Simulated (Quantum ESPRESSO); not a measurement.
# Band extrema and thermoelectric coefficients of NaBeBr3 (invented, perovskite type), part 4 of 5

How do electrons and holes move in NaBeBr3 (invented, perovskite type)? Find the band edges, their curvature and the transport coefficients against doping.

Quantum ESPRESSO 7.5; DFT PBE, scalar-relativistic, plane waves, GBRV ultrasoft pseudopotentials.

So far, gap on the ground-state mesh (eV): step 2 (a first look on a coarse mesh) 1.02; step 3 (relaxation) 0.978. The relaxed cell has a = 4.956 Å (conventional setting).

### 5. Band mesh and path

A mesh of 10×10×10 points at fixed density shows where the extrema lie and feeds the interpolation.

Contents of nscf.in:

```
&control
  verbosity = 'high'
   calculation = 'nscf'
   prefix = 'x'
   outdir = './tmp'
   pseudo_dir = './pseudo'
/
&system
  nbnd = 28
   ibrav = 0
   nat = 5
   ntyp = 3
   ecutwfc = 45.0
   ecutrho = 270.0
   occupations = 'fixed'
/
&electrons
  diago_full_acc = .true.
  diago_thr_init = 1.0d-9
   conv_thr = 1.0d-12
   mixing_beta = 0.7
   electron_maxstep = 100
/
ATOMIC_SPECIES
 Na     22.9898  Na.upf
 Be      9.0122  Be.upf
 Br     79.9040  Br.upf
CELL_PARAMETERS angstrom
     4.955744342    0.000000000    0.000000000
     0.000000000    4.955744342    0.000000000
     0.000000000    0.000000000    4.955744342
ATOMIC_POSITIONS crystal
 Na     0.000000000   0.000000000   0.000000000
 Be     0.500000000   0.500000000   0.500000000
 Br     0.500000000   0.500000000   0.000000000
 Br     0.500000000   0.000000000   0.500000000
 Br     0.000000000   0.500000000   0.500000000
K_POINTS automatic
 10 10 10 0 0 0
```

The run is started by

```console
OMP_NUM_THREADS=1 mpirun -n 4 pw.x -nk 4 -in nscf.in > nscf.out
```

The log of the run:

```text
[banner, memory and clock lines left out]
Program PWSCF v.7.5

     Atomic positions and unit cell read from directory:
     ./tmp/x.save/

     Message from routine setup:
     using ibrav=0 with symmetry is DISCOURAGED, use correct ibrav instead

     G-vector sticks info

     bravais-lattice index     =            0
     lattice parameter (alat)  =       9.3650  a.u.
     unit-cell volume          =     821.3406 (a.u.)^3
     number of atoms/cell      =            5
     number of atomic types    =            3
     number of electrons       =        34.00
     number of Kohn-Sham states=           28
     kinetic-energy cutoff     =      45.0000  Ry
     charge density cutoff     =     270.0000  Ry
     Exchange-correlation=  SLA  PW   PBX  PBC
                           (   1   4   3   4   0   0   0)

     celldm(1)=   9.365000  celldm(2)=   0.000000  celldm(3)=   0.000000
     celldm(4)=   0.000000  celldm(5)=   0.000000  celldm(6)=   0.000000

     crystal axes: (cart. coord. in units of alat)
               a(1) = (   1.000000   0.000000   0.000000 )
               a(2) = (   0.000000   1.000000   0.000000 )
               a(3) = (   0.000000   0.000000   1.000000 )

     reciprocal axes: (cart. coord. in units 2 pi/alat)
               b(1) = (  1.000000  0.000000  0.000000 )
               b(2) = (  0.000000  1.000000  0.000000 )
               b(3) = (  0.000000  0.000000  1.000000 )

     PseudoPot. # 1 for Na read from file:
     ./pseudo/Na.upf
     Pseudo is Ultrasoft, Zval =  9.0
     Using radial grid of  819 points,  5 beta functions with:
                l(1) =   0
                l(2) =   0
                l(3) =   1
                l(4) =   1
                l(5) =   2
     Q(r) pseudized with  8 coefficients,  rinner =    1.250   1.250   1.250
                                                       1.250   1.250

     PseudoPot. # 2 for Be read from file:
     ./pseudo/Be.upf
     Pseudo is Ultrasoft, Zval =  4.0
     Using radial grid of  769 points,  6 beta functions with:
                l(1) =   0
                l(2) =   0
                l(3) =   0
                l(4) =   1
                l(5) =   1
                l(6) =   2
     Q(r) pseudized with 10 coefficients,  rinner =    1.000   1.000   1.000
                                                       1.000   1.000

     PseudoPot. # 3 for Br read from file:
     ./pseudo/Br.upf
     Pseudo is Ultrasoft + core correction, Zval =  7.0
     Using radial grid of  879 points,  6 beta functions with:
                l(1) =   0
                l(2) =   0
                l(3) =   1
                l(4) =   1
                l(5) =   2
                l(6) =   2
     Q(r) pseudized with  8 coefficients,  rinner =    1.100   1.100   1.100
                                                       1.100   1.100

     atomic species   valence    mass     pseudopotential
     Na                9.00    22.98980     Na( 1.00)
     Be                4.00     9.01220     Be( 1.00)
     Br                7.00    79.90400     Br( 1.00)

     48 Sym. Ops., with inversion, found

   Cartesian axes

     site n.     atom                  positions (alat units)
         1        Na     tau(   1) = (   0.0000000   0.0000000   0.0000000  )
         2        Be     tau(   2) = (   0.5000000   0.5000000   0.5000000  )
         3        Br     tau(   3) = (   0.5000000   0.5000000   0.0000000  )
         4        Br     tau(   4) = (   0.5000000   0.0000000   0.5000000  )
         5        Br     tau(   5) = (   0.0000000   0.5000000   0.5000000  )

   Crystallographic axes

     site n.     atom                  positions (cryst. coord.)
         1        Na     tau(   1) = (  0.0000000  0.0000000  0.0000000  )
         2        Be     tau(   2) = (  0.5000000  0.5000000  0.5000000  )
         3        Br     tau(   3) = (  0.5000000  0.5000000  0.0000000  )
         4        Br     tau(   4) = (  0.5000000  0.0000000  0.5000000  )
         5        Br     tau(   5) = (  0.0000000  0.5000000  0.5000000  )

     number of k points=    56
                       cart. coord. in units 2pi/alat
        k(    1) = (   0.0000000   0.0000000   0.0000000), wk =   0.0020000
        k(    2) = (   0.0000000   0.0000000   0.1000000), wk =   0.0120000
        k(    3) = (   0.0000000   0.0000000   0.2000000), wk =   0.0120000
        k(    4) = (   0.0000000   0.0000000   0.3000000), wk =   0.0120000
        k(    5) = (   0.0000000   0.0000000   0.4000000), wk =   0.0120000
        k(    6) = (   0.0000000   0.0000000  -0.5000000), wk =   0.0060000
        [...]

                       cryst. coord.
        k(    1) = (   0.0000000   0.0000000   0.0000000), wk =   0.0020000
        k(    2) = (   0.0000000   0.0000000   0.1000000), wk =   0.0120000
        k(    3) = (   0.0000000   0.0000000   0.2000000), wk =   0.0120000
        k(    4) = (   0.0000000   0.0000000   0.3000000), wk =   0.0120000
        k(    5) = (   0.0000000   0.0000000   0.4000000), wk =   0.0120000
        k(    6) = (   0.0000000   0.0000000  -0.5000000), wk =   0.0060000
        [...]

     Dense  grid:    61445 G-vectors     FFT dimensions: (  50,  50,  50)

     Smooth grid:    33371 G-vectors     FFT dimensions: (  40,  40,  40)

     Dynamical RAM for                 wfc:       1.79 MB

     Dynamical RAM for     wfc (w. buffer):       1.79 MB

     Dynamical RAM for           str. fact:       2.81 MB

     Dynamical RAM for           local pot:       0.00 MB

     Dynamical RAM for          nlocal pot:       5.17 MB

     Dynamical RAM for                qrad:       3.96 MB

     Dynamical RAM for          rho,v,vnew:       5.67 MB

     Dynamical RAM for           G-vectors:       3.77 MB

     Dynamical RAM for          h,s,v(r/c):       0.14 MB

     Dynamical RAM for          <psi|beta>:       0.03 MB

     Dynamical RAM for                 psi:       3.58 MB

     Dynamical RAM for                hpsi:       3.58 MB

     Dynamical RAM for                spsi:       3.58 MB

     Dynamical RAM for      wfcinit/wfcrot:       3.60 MB

     Dynamical RAM for           addusdens:      45.00 MB

     The potential is recalculated from file :
     ./tmp/x.save/charge-density

     Starting wfcs are   22 randomized atomic wfcs +    6 random wfcs

     Band Structure Calculation
     Davidson diagonalization with overlap

     Computing kpt #:     1  of    14 on this pool

     Computing kpt #:     2  of    14 on this pool

     Computing kpt #:     3  of    14 on this pool

     Computing kpt #:     4  of    14 on this pool

     Computing kpt #:     5  of    14 on this pool

     Computing kpt #:     6  of    14 on this pool

     Computing kpt #:     7  of    14 on this pool

     Computing kpt #:     8  of    14 on this pool

     Computing kpt #:     9  of    14 on this pool

     Computing kpt #:    10  of    14 on this pool

     Computing kpt #:    11  of    14 on this pool

     Computing kpt #:    12  of    14 on this pool

     Computing kpt #:    13  of    14 on this pool

     Computing kpt #:    14  of    14 on this pool

     ethr =  1.00E-09,  avg # of iterations = 44.2

     End of band structure calculation

          k = 0.0000 0.0000 0.0000 (  4139 PWs)   bands (ev):

   -98.5711 -48.2308 -20.1342 -20.1342 -20.1342 -11.4809 -10.1706 -10.1706
    -1.1144  -1.1144  -1.1144   2.1474   2.1474   2.1474   2.5048   2.5048
     2.5048   4.2367   6.5464  10.1168  10.1168  10.3945  10.3945  10.3945
    13.0282  13.0282  13.0282  13.8300

          k = 0.0000 0.0000 0.1000 (  4168 PWs)   bands (ev):

   -98.5711 -48.2308 -20.1343 -20.1342 -20.1342 -11.4570 -10.2050 -10.1693
    -1.0871  -1.0871  -1.0682   2.1094   2.1094   2.1111   2.3046   2.4692
     2.4692   4.4307   6.7251  10.1219  10.2824  10.4397  10.5170  10.5170
    12.5673  13.0856  13.0856  13.6027

          k = 0.0000 0.0000 0.2000 (  4156 PWs)   bands (ev):

   -98.5711 -48.2308 -20.1345 -20.1342 -20.1342 -11.3876 -10.3016 -10.1660
    -1.0110  -1.0110  -0.9342   1.8620   1.9736   1.9736   2.0192   2.4135
     2.4135   4.9087   7.1950  10.0594  10.5699  10.7519  10.8207  10.8207
    11.5536  13.1224  13.1224  13.3876

          k = 0.0000 0.0000 0.3000 (  4160 PWs)   bands (ev):

   -98.5711 -48.2308 -20.1348 -20.1341 -20.1341 -11.2814 -10.4409 -10.1618
    -0.9060  -0.9060  -0.7291   1.3696   1.7611   1.7611   1.9112   2.3882
     2.3882   5.5811   7.8171   9.6241  10.6081  10.7636  11.1430  11.1430
    11.4440  12.8365  12.8365  13.4581

     [... levels at further points cut ...]
          k =-0.5000-0.5000-0.5000 (  4224 PWs)   bands (ev):

   -98.5711 -48.2308 -20.1347 -20.1347 -20.1347 -10.6165 -10.6165 -10.6165
    -3.1280  -0.0085  -0.0085  -0.0085   2.2655   2.2655   3.2592   3.2592
     3.2592   6.9254   7.1576   7.1576   7.1576  11.7045  12.5584  12.5584
    12.5584  12.9631  12.9631  12.9631

     highest occupied, lowest unoccupied level (ev):     3.2592    4.2367

     XML data file, pseudopotentials, collected wavefunctions
```

Run time: 11 s. Hardware: 4 MPI ranks of Intel Xeon 6975P-C (Granite Rapids), shared host; peak memory 0.11 GiB.

Numbers from this step:

```yaml
gap_on_the_band_mesh: 0.9775 eV
```

### 6. Bands along a path

The levels are followed along a path through the zone.

A path through the symmetry points, for the eye.

bands.in, as its differences from nscf.in of step 5:

```diff
@@ -2,3 +2,3 @@
   verbosity = 'high'
-   calculation = 'nscf'
+   calculation = 'bands'
    prefix = 'x'
@@ -37,3 +37,12 @@
  Br     0.000000000   0.500000000   0.500000000
-K_POINTS automatic
- 10 10 10 0 0 0
+K_POINTS crystal
+ 50
+   0.000000000  0.000000000  0.000000000 1
+   0.000000000  0.062500000  0.000000000 1
+   0.000000000  0.125000000  0.000000000 1
+   0.000000000  0.187500000  0.000000000 1
+   0.000000000  0.250000000  0.000000000 1
+   0.000000000  0.312500000  0.000000000 1
+   0.000000000  0.375000000  0.000000000 1
+   0.000000000  0.437500000  0.000000000 1
+      [... 42 more points cut here ...]
```

The run is started by

```console
OMP_NUM_THREADS=1 mpirun -n 4 pw.x -nk 4 -in bands.in > bands.out
```

The log of the run:

```text
[banner, memory and clock lines left out]
Program PWSCF v.7.5

     Atomic positions and unit cell read from directory:
     ./tmp/x.save/

     Message from routine setup:
     using ibrav=0 with symmetry is DISCOURAGED, use correct ibrav instead

     G-vector sticks info

     bravais-lattice index     =            0
     lattice parameter (alat)  =       9.3650  a.u.
     unit-cell volume          =     821.3406 (a.u.)^3
     number of atoms/cell      =            5
     number of atomic types    =            3
     number of electrons       =        34.00
     number of Kohn-Sham states=           28
     kinetic-energy cutoff     =      45.0000  Ry
     charge density cutoff     =     270.0000  Ry
     Exchange-correlation=  SLA  PW   PBX  PBC
                           (   1   4   3   4   0   0   0)

     celldm(1)=   9.365000  celldm(2)=   0.000000  celldm(3)=   0.000000
     celldm(4)=   0.000000  celldm(5)=   0.000000  celldm(6)=   0.000000

     crystal axes: (cart. coord. in units of alat)
               a(1) = (   1.000000   0.000000   0.000000 )
               a(2) = (   0.000000   1.000000   0.000000 )
               a(3) = (   0.000000   0.000000   1.000000 )

     reciprocal axes: (cart. coord. in units 2 pi/alat)
               b(1) = (  1.000000  0.000000  0.000000 )
               b(2) = (  0.000000  1.000000  0.000000 )
               b(3) = (  0.000000  0.000000  1.000000 )

     PseudoPot. # 1 for Na read from file:
     ./pseudo/Na.upf
     Pseudo is Ultrasoft, Zval =  9.0
     Using radial grid of  819 points,  5 beta functions with:
                l(1) =   0
                l(2) =   0
                l(3) =   1
                l(4) =   1
                l(5) =   2
     Q(r) pseudized with  8 coefficients,  rinner =    1.250   1.250   1.250
                                                       1.250   1.250

     PseudoPot. # 2 for Be read from file:
     ./pseudo/Be.upf
     Pseudo is Ultrasoft, Zval =  4.0
     Using radial grid of  769 points,  6 beta functions with:
                l(1) =   0
                l(2) =   0
                l(3) =   0
                l(4) =   1
                l(5) =   1
                l(6) =   2
     Q(r) pseudized with 10 coefficients,  rinner =    1.000   1.000   1.000
                                                       1.000   1.000

     PseudoPot. # 3 for Br read from file:
     ./pseudo/Br.upf
     Pseudo is Ultrasoft + core correction, Zval =  7.0
     Using radial grid of  879 points,  6 beta functions with:
                l(1) =   0
                l(2) =   0
                l(3) =   1
                l(4) =   1
                l(5) =   2
                l(6) =   2
     Q(r) pseudized with  8 coefficients,  rinner =    1.100   1.100   1.100
                                                       1.100   1.100

     atomic species   valence    mass     pseudopotential
     Na                9.00    22.98980     Na( 1.00)
     Be                4.00     9.01220     Be( 1.00)
     Br                7.00    79.90400     Br( 1.00)

     48 Sym. Ops., with inversion, found

   Cartesian axes

     site n.     atom                  positions (alat units)
         1        Na     tau(   1) = (   0.0000000   0.0000000   0.0000000  )
         2        Be     tau(   2) = (   0.5000000   0.5000000   0.5000000  )
         3        Br     tau(   3) = (   0.5000000   0.5000000   0.0000000  )
         4        Br     tau(   4) = (   0.5000000   0.0000000   0.5000000  )
         5        Br     tau(   5) = (   0.0000000   0.5000000   0.5000000  )

   Crystallographic axes

     site n.     atom                  positions (cryst. coord.)
         1        Na     tau(   1) = (  0.0000000  0.0000000  0.0000000  )
         2        Be     tau(   2) = (  0.5000000  0.5000000  0.5000000  )
         3        Br     tau(   3) = (  0.5000000  0.5000000  0.0000000  )
         4        Br     tau(   4) = (  0.5000000  0.0000000  0.5000000  )
         5        Br     tau(   5) = (  0.0000000  0.5000000  0.5000000  )

     number of k points=    50
                       cart. coord. in units 2pi/alat
        k(    1) = (   0.0000000   0.0000000   0.0000000), wk =   0.0400000
        k(    2) = (   0.0000000   0.0625000   0.0000000), wk =   0.0400000
        k(    3) = (   0.0000000   0.1250000   0.0000000), wk =   0.0400000
        k(    4) = (   0.0000000   0.1875000   0.0000000), wk =   0.0400000
        k(    5) = (   0.0000000   0.2500000   0.0000000), wk =   0.0400000
        k(    6) = (   0.0000000   0.3125000   0.0000000), wk =   0.0400000
        [...]

                       cryst. coord.
        k(    1) = (   0.0000000   0.0000000   0.0000000), wk =   0.0400000
        k(    2) = (   0.0000000   0.0625000   0.0000000), wk =   0.0400000
        k(    3) = (   0.0000000   0.1250000   0.0000000), wk =   0.0400000
        k(    4) = (   0.0000000   0.1875000   0.0000000), wk =   0.0400000
        k(    5) = (   0.0000000   0.2500000   0.0000000), wk =   0.0400000
        k(    6) = (   0.0000000   0.3125000   0.0000000), wk =   0.0400000
        [...]

     Dense  grid:    61445 G-vectors     FFT dimensions: (  50,  50,  50)

     Smooth grid:    33371 G-vectors     FFT dimensions: (  40,  40,  40)

     Dynamical RAM for                 wfc:       1.79 MB

     Dynamical RAM for     wfc (w. buffer):       1.79 MB

     Dynamical RAM for           str. fact:       2.81 MB

     Dynamical RAM for           local pot:       0.00 MB

     Dynamical RAM for          nlocal pot:       5.17 MB

     Dynamical RAM for                qrad:       3.96 MB

     Dynamical RAM for          rho,v,vnew:       5.67 MB

     Dynamical RAM for           G-vectors:       3.77 MB

     Dynamical RAM for          h,s,v(r/c):       0.14 MB

     Dynamical RAM for          <psi|beta>:       0.03 MB

     Dynamical RAM for                 psi:       3.58 MB

     Dynamical RAM for                hpsi:       3.58 MB

     Dynamical RAM for                spsi:       3.58 MB

     Dynamical RAM for      wfcinit/wfcrot:       3.60 MB

     Dynamical RAM for           addusdens:      45.00 MB

     The potential is recalculated from file :
     ./tmp/x.save/charge-density

     Starting wfcs are   22 randomized atomic wfcs +    6 random wfcs

     Band Structure Calculation
     Davidson diagonalization with overlap

     Computing kpt #:     1  of    13 on this pool

     Computing kpt #:     2  of    13 on this pool

     Computing kpt #:     3  of    13 on this pool

     Computing kpt #:     4  of    13 on this pool

     Computing kpt #:     5  of    13 on this pool

     Computing kpt #:     6  of    13 on this pool

     Computing kpt #:     7  of    13 on this pool

     Computing kpt #:     8  of    13 on this pool

     Computing kpt #:     9  of    13 on this pool

     Computing kpt #:    10  of    13 on this pool

     Computing kpt #:    11  of    13 on this pool

     Computing kpt #:    12  of    13 on this pool

     Computing kpt #:    13  of    13 on this pool

     ethr =  1.00E-09,  avg # of iterations = 43.3

     End of band structure calculation

          k = 0.0000 0.0000 0.0000 (  4139 PWs)   bands (ev):

   -98.5711 -48.2308 -20.1342 -20.1342 -20.1342 -11.4809 -10.1706 -10.1706
    -1.1144  -1.1144  -1.1144   2.1474   2.1474   2.1474   2.5048   2.5048
     2.5048   4.2367   6.5464  10.1168  10.1168  10.3945  10.3945  10.3945
    13.0282  13.0282  13.0282  13.8300

          k = 0.0000 0.0625 0.0000 (  4156 PWs)   bands (ev):

   -98.5711 -48.2308 -20.1342 -20.1342 -20.1342 -11.4715 -10.1842 -10.1701
    -1.1036  -1.1036  -1.0963   2.1329   2.1333   2.1333   2.4216   2.4895
     2.4895   4.3162   6.6177  10.1202  10.1821  10.4122  10.4437  10.4437
    12.8382  13.0507  13.0507  13.7289

          k = 0.0000 0.1250 0.0000 (  4156 PWs)   bands (ev):

   -98.5711 -48.2308 -20.1343 -20.1342 -20.1342 -11.4437 -10.2239 -10.1686
    -1.0721  -1.0721  -1.0425   2.0857   2.0857   2.0920   2.2072   2.4538
     2.4538   4.5291   6.8203  10.1195  10.3735  10.4648  10.5811  10.5811
    12.3408  13.1166  13.1166  13.5106

          k = 0.0000 0.1875 0.0000 (  4164 PWs)   bands (ev):

   -98.5711 -48.2308 -20.1345 -20.1342 -20.1342 -11.3985 -10.2867 -10.1665
    -1.0227  -1.0227  -0.9553   1.9229   1.9963   1.9963   2.0324   2.4190
     2.4190   4.8375   7.1249  10.0784  10.5495  10.6788  10.7778  10.7778
    11.6891  13.1480  13.1480  13.3712

     [... levels at further points cut ...]
          k = 0.5000 0.5000 0.0000 (  4196 PWs)   bands (ev):

   -98.5711 -48.2308 -20.1349 -20.1349 -20.1340 -10.6588 -10.6379 -10.6379
    -1.8498  -0.3674  -0.1442   1.3107   1.3107   1.5443   1.5443   2.2400
     3.2379   7.7468   7.7468   8.9227   9.3145  10.0905  10.9657  10.9657
    12.0306  13.8610  13.8610  14.1045

     XML data file, pseudopotentials, collected wavefunctions
```

Run time: 11 s. Hardware: 4 MPI ranks; peak memory 0.11 GiB; 43 s of CPU time.

Electronic bands along the path, in eV, zero at the Fermi or highest occupied level of the dense run; v1 is the highest filled band, c1 the lowest empty one:

```tsv
point	v4	v3	v2	v1	c1	c2	c3	c4
Γ	-1.11	-0.75	-0.75	-0.75	0.98	3.29	6.86	6.86
halfway	-1.39	-1.29	-0.86	-0.86	1.96	4.24	6.66	7.40
X	-1.77	-1.46	-0.88	-0.88	3.93	4.43	5.72	6.39
halfway	-1.74	-1.28	-1.06	-0.56	4.11	4.53	5.99	6.58
M	-1.72	-1.72	-1.02	-0.02	4.49	4.49	5.66	6.05
halfway	-1.44	-1.19	-1.11	-0.57	2.48	4.88	6.84	7.21
Γ	-1.11	-0.75	-0.75	-0.75	0.98	3.29	6.86	6.86
halfway	-2.17	-0.61	-0.54	-0.54	2.75	5.02	6.23	6.76
R	-0.99	0.00	0.00	0.00	3.67	3.90	3.90	3.90
halfway	-1.60	-0.78	-0.55	-0.43	4.08	4.41	5.03	6.61
X	-1.77	-1.46	-0.88	-0.88	3.93	4.43	5.72	6.39
jump to R	-0.99	0.00	0.00	0.00	3.67	3.90	3.90	3.90
halfway	-1.01	-0.61	-0.61	-0.01	4.25	4.25	4.33	5.17
M	-1.72	-1.72	-1.02	-0.02	4.49	4.49	5.66	6.05
```

On this path the gap is indirect, 0.98 eV, with the valence top at R and the conduction bottom at Γ. The least direct gap is 1.73 eV.

[end of part 4 of 5]

[Launcher and loader lines and one remark on files are left out of these logs.]

[Logs are printed without paths, hosts, clocks, repeated set-up lines and the standing remarks that a program may print on its own settings, such as how far it seeks lower states.]

[Hosts, paths, dates, database ids (printed as entryN), source tags and the programs' standing remarks are cut or masked in the printed files.]
